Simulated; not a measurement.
# free-standing square Cr monolayer, spacing 2.867 A: which magnetic order is lowest

Aim: find out whether free-standing square Cr monolayer, spacing 2.867 A carries moments, and which collinear order costs least.

Program: an electronic-structure code. Level of theory: PBE; plane-wave spin-polarised DFT, collinear, PAW, self-consistent single point; PAW set soft_1. Results are calculated unless marked as measured.

Most raw output is cut from this account.

## Step 1: The starting structure

The cell holds 1 atom: 1 Cr. Its edges and angles: a = 2.867 Å, b = 2.867 Å, c = 14.000 Å, α = 90.0°, β = 90.0°, γ = 90.0°. model lattice. Vacuum lies along c.

## Step 2: Run 1 (ferro +)

The first start has every moment pointing the same way.

Contents of input.yaml:

```yaml
crystal:
  lattice:
    - [2.867, 0.0, 0.0]
    - [0.0, 2.867, 0.0]
    - [0.0, 0.0, 14.0]
  atoms:
    - { symbol: Cr, position: [0.0, 0.0, 0.5], spin: 2.5 }
magnetization:
  spin_polarized: true
kpoints:
  mp_grid: { grid: [12, 12, 1] }
hamiltonian:
  xc: pbe
  pseudopotentials: { kind: paw, paw: { folder: soft_1 } }
scf:
  occupations: { method: fermi_dirac, width: 0.05 }
  lower_state_search: "off"
checkpoint:
  write: ground.run
  compress: false
  write_wavefunctions: false
  write_every: 100000
```

Started as:

```sh
$ dft run input.yaml --threads 4 --pin off --max-ram 8192MiB --backend cpu --events-out ev --progress --plain --runs-dir out
```

It took 1.8 s on 4 threads of Arm Neoverse V1, shared host; peak memory 0.35 GiB; 6.4 s of CPU time.

Site moment by atom:

| atom | site moment (μB) |
| --- | --- |
| Cr1 | 4.22 |

The run ends ferromagnetic, with moments up to 4.22 μB.

## Step 3: Order 2, typed as antiferro q=(1/2,1/2,0) +−

Wavevectors q are in fractions of the reciprocal vectors of the first cell as typed.

Opposed moments come next; the k mesh has the same density, so that energies compare.

The cell is doubled to 2 atoms to hold this order.

input.yaml, the sections that differ from step 2:

```yaml
crystal:
  lattice:
    - [5.734, 0.0, 0.0]
    - [2.867, 2.867, 0.0]
    - [0.0, 0.0, 14.0]
  atoms:
    - { symbol: Cr, position: [0.0, 0.0, 0.5], spin: 2.5 }
    - { symbol: Cr, position: [0.5, 0.0, 0.5], spin: -2.5 }
kpoints:
  mp_grid: { grid: [6, 12, 1] }
# magnetization, hamiltonian, scf, checkpoint: as in step 2
```

It took 1.4 s on 4 threads; peak memory 0.53 GiB; 5 s of CPU time.

Site moment by atom:

```csv
atom,site moment (μB)
Cr1,3.92
Cr2,-3.92
```

The run ends antiferromagnetic, with moments up to 3.92 μB, 443 meV an atom below the first run in free energy.

## Step 4: Run 3 (antiferro q=(0,1/2,0) +−)

The density is converged from the given moments; the state reached depends on that start.

This order needs a doubled cell of 2 atoms.

This run holds the same structure in another cell (a 5.734 → 2.867 Å, b 4.055 → 5.734 Å, γ 45.0 → 90.0°).

input.yaml, the sections that differ from step 3:

```yaml
crystal:
  lattice:
    - [2.867, 0.0, 0.0]
    - [0.0, 5.734, 0.0]
    - [0.0, 0.0, 14.0]
  atoms:
    - { symbol: Cr, position: [0.0, 0.0, 0.5], spin: 2.5 }
    - { symbol: Cr, position: [0.0, 0.5, 0.5], spin: -2.5 }
kpoints:
  mp_grid: { grid: [12, 6, 1] }
# magnetization, hamiltonian, scf, checkpoint: as in step 3
```

Run time: 2.2 s. Hardware: 4 threads; peak memory 0.57 GiB; 8.1 s of CPU time.

Site moment by atom:

```
atom  site moment (μB)
 Cr1              4.09
 Cr2             -4.09
```

The run ends antiferromagnetic, with moments up to 4.09 μB, 332 meV an atom below the first run in free energy.

## Step 5: Ranking

Lowest of the starts tried; no proof of the ground state. Ranking, by row:

| typed order | final state | order kept | energy over the lowest (meV an atom) | energy (meV a magnetic atom) | largest moment (μB) | net moment (μB a cell) | atoms |
| --- | --- | --- | --- | --- | --- | --- | --- |
| antiferro q=(1/2,1/2,0) +- | antiferromagnetic | yes | 0 | 0 | 3.915 | 0 | 2 |
| antiferro q=(0,1/2,0) +- | antiferromagnetic | yes | 111 | 111 | 4.086 | 0 | 2 |
| ferro + | ferromagnetic | yes | 442.9 | 442.9 | 4.217 | 4.981 | 1 |

## Step 6: Against a Heisenberg model

Couplings from a run on the lowest state (constrained moments), the nearest shells, then any above a tenth of the largest J:

| pair | distance (Å) | mean J (meV) | range within the shell (meV) |
| --- | --- | --- | --- |
| Cr–Cr | 2.87 | -45.5 | 0 |
| Cr–Cr | 4.05 | -10.3 | 0 |

With E = −Σ J e·e over ordered pairs, summed pair by pair out to 5.73 Å, the orders cost (meV a magnetic atom):

```
               typed order  self-consistent  from the couplings
antiferro q=(1/2,1/2,0) +-              0.0                 0.0
  antiferro q=(0,1/2,0) +-            111.0                99.6
                   ferro +            442.9               364.1
```

## Step 7: What came out

```
lowest state found                : antiferromagnetic (typed antiferro q=(1/2,1/2,0) +−)
largest site moment in that state : 3.92 μB
net moment a cell in that state   : 0 μB
next state                        : antiferromagnetic, 111 meV a magnetic atom higher
```

**Reading.** Of the runs that finished, the antiferromagnetic state from the start «antiferro q=(1/2,1/2,0) +−» lies lowest, with moments up to 3.92 μB, 111 meV a magnetic atom below the next, another antiferromagnetic state. The couplings rank the orders as the self-consistent runs do; the largest miss is 78.8 meV, on an order at 443 meV.

To bear in mind: Only free energies at a smearing of 0.05 eV are compared; with states at the Fermi level the differences shift at zero width. Only 3 distinct collinear end states were compared; further patterns, canted and longer-period orders are not in the ranking. The program's own search for lower states was off in the run that this rests on.

[Logs and program files are shortened in this print: banners, set-up blocks, solver, clock and traceback lines can be left out without a mark of their own.]

[Logs are printed without paths, hosts, clocks, repeated set-up lines and the standing remarks that a program may print on its own settings, such as how far it seeks lower states.]

[Hosts, paths, dates, database ids (printed as entryN), source tags and the programs' standing remarks are cut or masked in the printed files.]

[Where a cell is said to come from a database of computed structures, the database is the Materials Project.]
